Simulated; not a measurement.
# Photoemission of the MXene Ti3C2 with Br ends, part 3 of 3

Wanted: the XPS lines and the band structure of the MXene Ti3C2 with Br ends.

DFT, PBE, plane-wave PAW, default files, scalar-relativistic.

So far: Starting point; Relaxation; Layer-resolved bands, DOS and potential.

In doubt: the core-hole state may not be the lowest (step 4), which bears on core levels.

## Step 3: Layer-resolved bands, DOS and potential (continued)

Shapes are the site's partial DOS without matrix elements, which overweights lines from ligand s bands. Emission peaks, by row:

```csv
line,energy (eV),height (%)
Br K-beta valence,-4.65,100
"Br K-beta valence, E along x",-3.65,93.12
"Br K-beta valence, E along y",-3.65,93.12
"Br K-beta valence, E along z",-4.9,125.2
Br L3-N1,-16.1,100
Ti L-alpha,-10.1,17.13
Ti L-alpha,-2.85,100
Ti L-alpha,-0.5,50.65
C K,-3.3,100
C K,-2.65,99.59
"C K, E along x",-5.05,29.91
"C K, E along x",-3.35,124.5
"C K, E along y",-5.05,29.91
"C K, E along y",-3.35,124.5
"C K, E along z",-5.45,18.54
"C K, E along z",-4.2,40.99
"C K, E along z",-2.5,141.8
```

Recipe: projected DOS times atomic cross section and asymmetry factor (linear light, 0° from the polarisation), occupied states only, Fermi edge at 300 K, a Lorentzian width of 0.05 eV growing by 0.05 eV per eV of binding energy, and a resolution of 0.1 eV. Each atom is damped by exp[−depth/(λ cos θ)], θ = 0° from the normal, λ from the universal curve. Curves are cut 10 eV under the photon energy, above any shell that the free atom's threshold puts out of reach, or at the lower edge of the window: 11.2 eV at 21.2 eV, 18.9 eV at 60 eV, 18.9 eV at 600 eV, 18.9 eV at 1486.7 eV and 18.9 eV at 5414.7 eV. A star in tables and legends marks shells that hold the states left over by the projection (0.8 % of the filled ones), a stand-in for orbitals that the files don't project on. Matrix elements of the solid and inelastic losses aren't modelled, nor non-dipole terms, which matter above 3 keV.

Share of each shell in the spectrum's area (%), by photon energy:

```csv
shell,21.2 eV,60 eV,600 eV,1486.7 eV,5414.7 eV
Br 4s,0.0,4.8,23.5,32.6,54.7
Br 4p,57.9,3.4,49.2,55.7,39.1
Ti 4s,0.2,0.7,2.1,2.5,3.1
Ti 3d,14.6,62.7,14.3,3.1,0.3
C 2s,2.6,10.3,9.6,5.8,2.8
C 2p,24.7,18.1,1.0,0.2,0.0
```

Cross sections used, in Mb an electron:

```csv
shell,21.2 eV,60 eV,600 eV,1486.7 eV,5414.7 eV
Br 4s,-,0.093,0.0060,0.0013,9.5e-5
Br 4p,3.2,0.057,0.0050,8.7e-4,3.2e-5
Ti 4s,0.081,0.043,0.0013,2.3e-4,1.3e-5
Ti 3d,2.5,1.2,0.0024,9.2e-5,4.4e-7
C 2s,0.58,0.38,0.0035,3.1e-4,6.8e-6
C 2p,2.7,0.33,2.7e-4,9.8e-6,5.9e-8
```

Regions along c: top from 13.5 to 19.9 Å, middle from 10.0 to 13.5 Å.

States with weight above 0.08 nearest the zero at K of the zone, within the window kept, -6.9 to 2.1 eV (levels that the program groups as degenerate share a row):

```csv
E (eV),"weight, total","weight, top","weight, middle",spin
-2.47,2.00,0.40,1.21,down
-2.47,2.00,0.40,1.21,up
0.66,2.00,0.64,0.72,down
0.66,2.00,0.64,0.72,up
0.77,1.00,0.30,0.39,down
0.77,1.00,0.30,0.39,up
1.18,1.00,0.44,0.12,down
1.18,1.00,0.44,0.12,up
1.34,2.00,0.80,0.41,down
1.34,2.00,0.80,0.41,up
```

States with weight above 0.08 nearest the zero at Γ of the zone, within the window kept, -6.9 to 2.1 eV (levels that the program groups as degenerate share a row):

```csv
E (eV),"weight, total","weight, top","weight, middle",spin
-1.02,2.00,0.78,0.44,down
-1.02,2.00,0.78,0.44,up
-0.15,2.00,0.47,1.06,down
-0.15,2.00,0.47,1.06,up
0.70,1.00,0.17,0.65,down
0.70,1.00,0.17,0.65,up
0.77,2.00,0.80,0.39,down
0.77,2.00,0.80,0.39,up
1.49,2.00,0.52,0.96,down
1.49,2.00,0.52,0.96,up
```

The largest force component on a free atom is 0.002 eV/Å, so the atoms are at rest for these settings too. The starting moments died away, so the state found is non-magnetic. At the Fermi level the DOS is 2.34 states/eV a cell, and on the broadened curves Ti 3d holds 85 % of the total there.

## Step 4: Core levels by total-energy differences

System of this step: Ti3C2Br2. The cell holds 28 atoms: 8 Br, 12 Ti and 8 C. Cell: a = 6.504 Å, b = 6.504 Å, c = 23.500 Å, α = 90.0°, β = 90.0°, γ = 120.0°. It derives from Ti3C2. How the cell was made: MXene sheet; termination: Br; lattice typed at the start. Regions: L1, 4 atoms (4 Br); L2, 4 atoms (4 Ti); L3, 4 atoms (4 C); in, 8 atoms (4 Ti and 4 C); rest, 8 atoms (4 Ti and 4 Br). Vacuum lies along c.

XPS shifts tell sites apart. Each chosen atom gets a core hole in a self-consistent pass of its own, in a cell repeated 2×2×1 to part the hole from its images.

Contents of input.yaml:

```yaml
crystal:
  lattice:
    - [6.5041415879, 0.0, 0.0]
    - [-3.252070794, 5.632751845, 0.0]
    - [0.0, 0.0, 23.5]
  atoms:
    - { symbol: Br, position: [0.3333333333, 0.1666666667, 0.6753086445] }
    - { symbol: Br, position: [0.3333333333, 0.6666666667, 0.6753086445] }
    - { symbol: Br, position: [0.8333333333, 0.1666666667, 0.6753086445] }
    - { symbol: Br, position: [0.8333333333, 0.6666666667, 0.6753086445] }
    - { symbol: Ti, position: [0.1666666667, 0.3333333333, 0.596116432], spin: -0.6 }
    - { symbol: Ti, position: [0.1666666667, 0.8333333333, 0.596116432], spin: -0.6 }
    - { symbol: Ti, position: [0.6666666667, 0.3333333333, 0.596116432], spin: -0.6 }
    - { symbol: Ti, position: [0.6666666667, 0.8333333333, 0.596116432], spin: -0.6 }
    - { symbol: C, position: [0.0, 0.0, 0.5535355651] }
    - { symbol: C, position: [0.0, 0.5, 0.5535355651] }
    - { symbol: C, position: [0.5, 0.0, 0.5535355651] }
    - { symbol: C, position: [0.5, 0.5, 0.5535355651] }
    - { symbol: Ti, position: [0.3333333333, 0.1666666667, 0.5], spin: -0.6 }
    - { symbol: Ti, position: [0.3333333333, 0.6666666667, 0.5], spin: -0.6 }
    - { symbol: Ti, position: [0.8333333333, 0.1666666667, 0.5], spin: -0.6 }
    - { symbol: Ti, position: [0.8333333333, 0.6666666667, 0.5], spin: -0.6 }
    - { symbol: C, position: [0.1666666667, 0.3333333333, 0.4464644349] }
    - { symbol: C, position: [0.1666666667, 0.8333333333, 0.4464644349] }
    - { symbol: C, position: [0.6666666667, 0.3333333333, 0.4464644349] }
    - { symbol: C, position: [0.6666666667, 0.8333333333, 0.4464644349] }
    - { symbol: Ti, position: [0.0, 0.0, 0.403883568], spin: -0.6 }
    - { symbol: Ti, position: [0.0, 0.5, 0.403883568], spin: -0.6 }
    - { symbol: Ti, position: [0.5, 0.0, 0.403883568], spin: -0.6 }
    - { symbol: Ti, position: [0.5, 0.5, 0.403883568], spin: -0.6 }
    - { symbol: Br, position: [0.3333333333, 0.1666666667, 0.3246913555] }
    - { symbol: Br, position: [0.3333333333, 0.6666666667, 0.3246913555] }
    - { symbol: Br, position: [0.8333333333, 0.1666666667, 0.3246913555] }
    - { symbol: Br, position: [0.8333333333, 0.6666666667, 0.3246913555] }
magnetization:
  spin_polarized: true
kpoints:
  mp_grid: { grid: [6, 6, 1] }
scf:
  occupations: { method: fermi_dirac, width: 0.05 }
  n_extra_bands: 8
hamiltonian:
  xc: pbe
  pseudopotentials: { kind: paw }
output:
  forces: true
  write_potential: true
  volumetric_format: []
  core_levels:
    shells: { C: "1s", Ti: "2p", Br: "3d" }
    counted_from: fermi_level
```

Launch:

```console
$ dft run input.yaml --threads 8 --pin off --max-ram 12288MiB --backend cpu --events-out ev --progress --plain --runs-dir out
```

Numbers of over 12 decimals in the logs are rounded to 6 here.

The log of the run:

```text
Warning: the band count 124 (scf.n_extra_bands) hosts the net moment |M| = 7.2000 μB (N_el = 232) but caps the reachable moment at 2·n_bands − N_el = 16.0000 μB, below the 148 bands that the automatic rule leaves for it — a moment growing past the seed, or the majority channel's smearing tail, pins there with fewer empty majority states than that count leaves; raise or omit scf.n_extra_bands unless the cap is intended
[...]
Crystal: 28 atoms, lattice volume = 860.951 Å³
Basis set: ecut = 420 eV, 16783 PW (Γ), exchange–correlation on 90×90×320 points (8 copies of the dense FFT grid, shifted against one another)
Bands: 124, of which v1, the nominal top of the filled ones, is band 116 counted from 1 (115 counted from 0)
Symmetry: 48 space group operations
[...]
k-points: 7 of 36
[...]
Starting moments: Σ|m| = 7.2 μB on 12 of 28 sites
[...]
SCF iter   1: F=—  HF=-54328.797694 eV  |F-HF|=—  |Δ(HF+E_count)|=         —  Δρ=5.16e-2 (↑3.98e-2 ↓5.16e-2)  dr2=2.20e2  dr2_m=2.03e0  M=-1.260 μB ∫|m|=2.063 μB  β_m=0.30  ethr=3.10e-3  ⟨swp⟩=7.4  Hψ=8872  notcnv=0
[...]
SCF iter   7: F=—  HF=-54297.343842 eV  |F-HF|=—  |Δ(HF+E_count)|=   1.90e-2  Δρ=3.12e-3 (↑3.12e-3 ↓2.83e-3)  dr2=1.84e-3  dr2_m=6.96e-2  M=-0.488 μB ∫|m|=0.833 μB  β_m=0.30  ethr=2.79e-6  ⟨swp⟩=2.4  Hψ=3393  notcnv=0
[...]
spin-set hold released at iteration 7 (site moments contracting): the magnetisation degrees of freedom join the quasi-Newton model from the next iteration; the mixer history was flushed
SCF iter   8: F=—  HF=-54297.355068 eV  |F-HF|=—  |Δ(HF+E_count)|=   1.12e-2  Δρ=2.40e-3 (↑2.40e-3 ↓2.28e-3)  dr2=3.27e-4  dr2_m=4.31e-2  M=-0.407 μB ∫|m|=0.702 μB  β_m=0.61  ethr=7.93e-7  ⟨swp⟩=2.3  Hψ=2925  notcnv=0
[...]
SCF iter  16: F=-54297.376474 eV  HF=-54297.376474 eV  |F-HF|=1.38e-10  |Δ(HF+E_count)|=  8.66e-10  Δρ=9.94e-8 (↑9.94e-8 ↓8.12e-8)  dr2=9.89e-11  dr2_m=3.77e-11  M=0.000 μB ∫|m|=0.000 μB  ethr=1.00e-12  ⟨swp⟩=5.9  Hψ=10674  notcnv=0
SCF 1 converged in 16 iterations: F = -54297.376474 eV  dr2 = 9.89e-11
[...]
WARN: The input density's exchange-correlation potential varies sharply where the density is thin. Do not read a vacuum level from v_tot or v_xc, or from such a field of the output density. On a cell that repeats whose density bears no net charge and no dipole along the vacuum's axis use v_es (v_loc + v_h of the components); under efield.dipole_correction with no amplitude use v_es + v_field, which holds any external [...]
── core hole 1/4: 3d of Br 0 ──
── 3d of Br 0: 69.268 eV over the cell without the hole, in 12 iterations ──
── core hole 2/4: 2p of Ti 4 ──
── 2p of Ti 4: 454.621 eV over the cell without the hole, in 14 iterations ──
── core hole 3/4: 1s of C 8 ──
── 1s of C 8: 281.587 eV over the cell without the hole, in 12 iterations ──
── core hole 4/4: 2p of Ti 12 ──
── 2p of Ti 12: 454.466 eV over the cell without the hole, in 13 iterations ──
SCF converged after 16 iterations
Magnetization: 0.0000 μB (116.0000 up, 116.0000 down)
Absolute magnetization: 0.0000 μB (∫|ρ↑−ρ↓|, with the PAW one-centre terms)
[...]
Per-site moments (μB) at R_I (Å): [(-2.708530489896868e-7, 1.090492), (-2.708530489163682e-7, 1.090492), (-2.708530490308396e-7, 1.090492), (-2.7085304889225557e-7, 1.090492), (1.2824994842303358e-6, 0.877629), (1.2824994841755163e-6, 0.877629), (1.2824994842043391e-6, 0.877629), (1.2824994841783864e-6, 0.877629), (-3.3068175718028944e-8, 0.877629), (-3.306817568693672e-8, 0.877629), (-3.3068175758392016e-8, 0.877629 [...]
Free energy (F): -54297.376474 eV
[...]
Internal energy: -54297.296287 eV  (E = F + TS)
E sigma→0 (E₀):  -54297.336381 eV
Entropy (-TS):   -0.080187 eV (-2.864 meV/atom)
Fermi energy:    3.501556 eV
[...]
--- Forces (eV/Å), atoms counted from 1 ---
  atom   1  Br    -0.00000000     0.00000000     0.00179356
  atom   2  Br    -0.00000000     0.00000000     0.00179356
  atom   3  Br    -0.00000000     0.00000000     0.00179356
  atom   4  Br    -0.00000000     0.00000000     0.00179356
  atom   5  Ti    -0.00000000    -0.00000000    -0.00023018
  atom   6  Ti     0.00000000    -0.00000000    -0.00023018
  atom   7  Ti     0.00000000    -0.00000000    -0.00023018
  atom   8  Ti     0.00000000    -0.00000000    -0.00023018
  atom   9  C      0.00000000     0.00000000     0.00135520
  atom  10  C      0.00000000     0.00000000     0.00135520
  atom  11  C     -0.00000000     0.00000000     0.00135520
  atom  12  C     -0.00000000     0.00000000     0.00135520
  atom  13  Ti    -0.00000000    -0.00000000    -0.00000000
  atom  14  Ti    -0.00000000    -0.00000000    -0.00000000
  atom  15  Ti    -0.00000000    -0.00000000    -0.00000000
  atom  16  Ti     0.00000000    -0.00000000    -0.00000000
  atom  17  C      0.00000000    -0.00000000    -0.00135520
  atom  18  C      0.00000000    -0.00000000    -0.00135520
  atom  19  C     -0.00000000    -0.00000000    -0.00135520
  atom  20  C     -0.00000000    -0.00000000    -0.00135520
  atom  21  Ti    -0.00000000     0.00000000     0.00023018
  atom  22  Ti     0.00000000     0.00000000     0.00023018
  atom  23  Ti    -0.00000000     0.00000000     0.00023018
  atom  24  Ti    -0.00000000     0.00000000     0.00023018
  atom  25  Br     0.00000000    -0.00000000    -0.00179356
  atom  26  Br     0.00000000    -0.00000000    -0.00179356
  atom  27  Br     0.00000000    -0.00000000    -0.00179356
  atom  28  Br     0.00000000    -0.00000000    -0.00179356
  max |Σ_I F_I| component: 4.05e-18 eV/Å
--- Band table (eV; the first three rows and the last of 14) ---
  k-point 0 ↑: bands = [... 112 lower, 1.9351, 2.4852, 2.4852, 3.3485, 3.3485, 4.2013, 4.2691, 4.2691, ... 4 higher]
  k-point 1 ↑: bands = [... 112 lower, 2.2401, 2.2997, 2.2997, 3.3033, 3.5237, 4.1023, 4.3830, 4.4684, ... 4 higher]
  k-point 2 ↑: bands = [... 112 lower, 2.1046, 2.9264, 2.9264, 2.9592, 3.8459, 4.0796, 4.1744, 4.1744, ... 4 higher]
  k-point 6 ↓: bands = [... 112 lower, 3.1222, 3.1222, 3.1222, 3.3981, 3.3981, 3.3981, 4.1595, 4.1595, ... 4 higher]
--- Core levels from the Fermi level (as output.core_levels.counted_from types it; a hole's nearest image at 6.5 Å) ---
  atom         alike  shell      binding/eV   shift/eV difference/eV images/eV   SCF
  Br 0             8     3d          69.268     +0.000        69.268         –    12
  Ti 4             8     2p         454.621     +0.000       454.621         –    14
  C 8              8     1s         281.587     +0.000       281.587         –    12
  Ti 12            4     2p         454.466     -0.155       454.466         –    13
  the dataset of Br with a 3d hole: scattering error 0.012 eV (0.002 eV in the local channel); free atom: scalar-relativistic, large and small components
  the two lines of Br's 3d: 3d3/2 +0.616 eV and 3d5/2 -0.411 eV off its levels, 2 : 3 in strength
  the dataset of Ti with a 2p hole: scattering error 0.003 eV; free atom: scalar-relativistic, large and small components
  the two lines of Ti's 2p: 2p1/2 +3.743 eV and 2p3/2 -1.871 eV off its levels, 1 : 2 in strength
  the dataset of C with a 1s hole: scattering error 0.003 eV (0.001 eV in the local channel); free atom: scalar-relativistic, large and small components
  Br 0 3d: seeded_moment_not_kept
  C 8 1s: seeded_moment_not_kept
  Ti 12 2p: seeded_moment_not_kept
```

Wall time 4.9 min (8 threads of Arm Neoverse N1, shared host); peak memory 5 GiB; 38 min of CPU time.

Numbers from this step:

```yaml
free_energy: -54297.3765 eV
energy_at_zero_smearing: -54297.3364 eV
smearing_term_ts: 0.08019 eV
symmetry_operations: 48
```

Each level is the free energy with the hole less that without it. The electron goes to the Fermi level, so the difference is a binding energy from E_F. The hole's nearest image is 6.5 Å away.

```csv
atom,region,shell,level (eV),shift (eV),"potential at nucleus, shift (V)",j lines (eV),doubts
Br1,layer 1,3d,69.27,-,+0.00,69.88 / 68.86,seeded moment not kept
Ti5,layer 2,2p,454.62,+0.15,+0.50,458.36 / 452.75,-
C9,layer 3,1s,281.59,-,+0.00,-,seeded moment not kept
Ti13,inner group,2p,454.47,+0.00,+0.00,458.21 / 452.60,seeded moment not kept
```

Levels of p, d and f shells are means over their two j lines, weighted by degeneracy; the splitting comes from the atom's own solve. Shifts count from the last listed atom of each element. A higher potential at the nucleus binds core electrons more tightly, so that column is a rough initial-state shift.

The Ti 2p lines of the listed atoms alone (other atoms of the cell aren't counted), as Gaussians 0.3 eV wide, no depth weighting. The intensity by Ti 2p level; read off at these points:

```csv
Ti 2p level (eV),intensity (%)
452.000,0.00129
452.250,1.67
452.500,54.3
452.673,100.0
452.750,88.7
453.000,9.22
453.250,0.0309
453.500,0
453.750,0
454.000,0
454.250,0
454.500,0
454.750,0
455.000,0
455.250,0
455.500,0
455.750,0
456.000,0
456.250,0
456.500,0
456.750,0
457.000,0
457.250,0
457.500,0
457.750,0.0513
458.000,8.41
458.250,48.7
458.286,50.0
458.500,19.3
458.750,0.336
459.000,1.5e-4
```

The starting moments have collapsed: the run ends non-magnetic.

## Step 5: Another try

In this try the input is made faulty on purpose, to show what that does.

This step: DFT, PBE, plane-wave PAW, default files, scalar-relativistic; changed: basis.ecutwfc = "520 ev", scf.max_iter = 75.

System of this step: Ti3C2Br2. The cell holds 7 atoms: 2 Br, 3 Ti and 2 C. Its edges and angles: a = 3.252 Å, b = 3.252 Å, c = 23.500 Å, α = 90.0°, β = 90.0°, γ = 120.0°. It derives from Ti3C2. How the cell was made: MXene sheet; termination: Br; lattice typed at the start. Regions: L1, 1 atom (1 Br); L2, 1 atom (1 Ti); L3, 1 atom (1 C); in, 2 atoms (1 Ti and 1 C); rest, 2 atoms (1 Ti and 1 Br). Vacuum lies along c.

Contents of input.yaml:

```yaml
crystal:
  lattice:
    - [3.252070794, 0.0, 0.0]
    - [-1.626035397, 2.8163759225, 0.0]
    - [0.0, 0.0, 23.5]
  atoms:
    - { symbol: Br, position: [0.6666666667, 0.3333333333, 0.6753086445] }
    - { symbol: Ti, position: [0.3333333333, 0.6666666667, 0.596116432], spin: -0.6 }
    - { symbol: C, position: [0.0, 0.0, 0.5535355651] }
    - { symbol: Ti, position: [0.6666666667, 0.3333333333, 0.5], spin: -0.6 }
    - { symbol: C, position: [0.3333333333, 0.6666666667, 0.4464644349] }
    - { symbol: Ti, position: [0.0, 0.0, 0.403883568], spin: -0.6 }
    - { symbol: Br, position: [0.6666666667, 0.3333333333, 0.3246913555] }
magnetization:
  spin_polarized: true
kpoints:
  mp_grid: { grid: [12, 12, 1] }
scf:
  occupations: { method: fermi_dirac, width: 0.05 }
  n_extra_bands: 8
  max_iter: 75
hamiltonian:
  xc: pbe
  pseudopotentials: { kind: paw }
output:
  forces: true
  write_potential: true
  volumetric_format: []
  dos:
    projected: true
    de: 0.05
    e_range: [-30, 12]
    method: { smearing: { sigma: 0.15, scheme: gaussian } }
basis:
  ecutwfc: "520 ev"
```

The log of the run:

```text
Error: YAML parse error: error: line 35 column 12: unknown unit factor `ev` — a unit is read by its exact case: `eV` is a unit here, `ev` is not
  --> <input>:35:12
   |
33 |     method: { smearing: { sigma: 0.15, scheme: gaussian } }
34 | basis:
35 |   ecutwfc: "520 ev"
   |            ^ unknown unit factor `ev` — a unit is read by its exact case: `eV` is a unit here, `ev` is not
```

Wall time 0.03 s (8 threads); peak memory 0.023 GiB.

The program refused the input before any cycle.

The program's message: “Error: YAML parse error: error: line 35 column 12: unknown unit factor `ev` — a unit is read by its exact case: `eV` is a unit here, `ev` is not”

The change that led to it: basis.ecutwfc = "520 ev".

## Step 6: Summary of results

```json
{
  "work function": "4.13 eV",
  "Ti core shifts among the listed atoms, from the last listed one": "+0.00 to +0.15 eV"
}
```

**Reading.** The Fermi level of the MXene Ti3C2 with Br ends lies 4.13 eV below the vacuum. Core shifts: Ti +0.00 to +0.15 eV. Among the sites run, the most bound Ti 2p level is that of Ti5 (layer 2), bonded to 3 Br and 3 C; the least bound, 0.15 eV shallower, that of Ti13 (inner group), bonded to 6 C. That is the order that electronegative neighbours give as a rule, though screening of the hole enters too. At 21.2 eV the valence spectrum has its highest listed peaks within 10.8 eV at 2.6 eV (mixed, C 2p leading), 3.4 eV (mixed, Br 4p leading), 4.2 eV (Br 4p), 5.2 eV (Br 4p) and 6.2 eV (Br 4p). At 1486.7 eV the valence spectrum has its highest listed peaks within 13 eV at 3.4 eV (Br 4p), 4.2 eV (Br 4p), 5.2 eV (Br 4p), 6.2 eV (Br 4p) and 10.1 eV (C 2s). The shell named is the one with most of the intensity, cross sections included, not always the one with most states there. In the main run, from 1486.7 eV towards hard X-rays the Br 4s share grows by 22 points, as its cross section falls more slowly with photon energy than those of the shells it gains on. Small or evenly spaced maxima in the DOS and spectra can be ripples of the k-mesh.

[Logs are printed without paths, hosts, clocks, repeated set-up lines and the standing remarks that a program may print on its own settings, such as how far it seeks lower states.]

[Hosts, paths, dates, database ids (printed as entryN), source tags and the programs' standing remarks are cut or masked in the printed files.]

[Maps of the electrostatic potential energy from the program leave out the sawtooth potential of an applied field or a dipole correction, so their vacuum need not be flat; work functions include it.]
